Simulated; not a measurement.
**What do other settings change for random fluorite-type alloy of CaF2 and CdF2 (96 atoms)?**

The cell holds 96 atoms: 28 Cd, 64 F and 4 Ca. Its edges and angles: a = 10.798 Å, b = 10.798 Å, c = 10.798 Å, α = 90.0°, β = 90.0°, γ = 90.0°. It derives from CaF2 (fluorite-type) and CdF2, repeated 2×2×2. Fluorite-type CaF2, 2 x 2 x 2 conventional cells, 28 of 32 Ca sites given to Cd at random (x = 0.875), lattice by Vegard's rule (a = 5.399 Å); every coordinate displaced by a Gaussian of 0.09 Å.

Geometry: as in the input.

Reference run: Kohn-Sham DFT, PBE, PAW (set soft_2), plane waves, cutoff 420 eV, Γ point, fermi-dirac smearing of 0.05 eV.

| Quantity | Value |
| --- | --- |
| r.m.s. force component | 0.8674 eV/Å |
| pressure | 8.26 GPa |
| gap (highest filled to lowest empty level) | 2.407 eV |
| SCF cycles | 9 |
| time | 14 s on 8 threads of Intel Xeon Platinum 8488C (Sapphire Rapids), shared host |

Variants, in no order:
A. cutoff 350 eV
B. functional r2SCAN (500 eV)
C. own harder PAW set (1050 eV)

Q: Order the variants from the smallest to the largest r.m.s. change of the forces.

C, A, B.

| variant | Δ force, r.m.s. (meV/Å) | share of r.m.s. force (%) |
| --- | --- | --- |
| C. own harder PAW set (1050 eV) | 3.17 | 0.365 |
| A. cutoff 350 eV | 8.38 | 0.966 |
| B. functional r2SCAN (500 eV) | 37.8 | 4.36 |

[Hosts, paths, dates, database ids (printed as entryN), source tags and the programs' standing remarks are cut or masked in the printed files.]
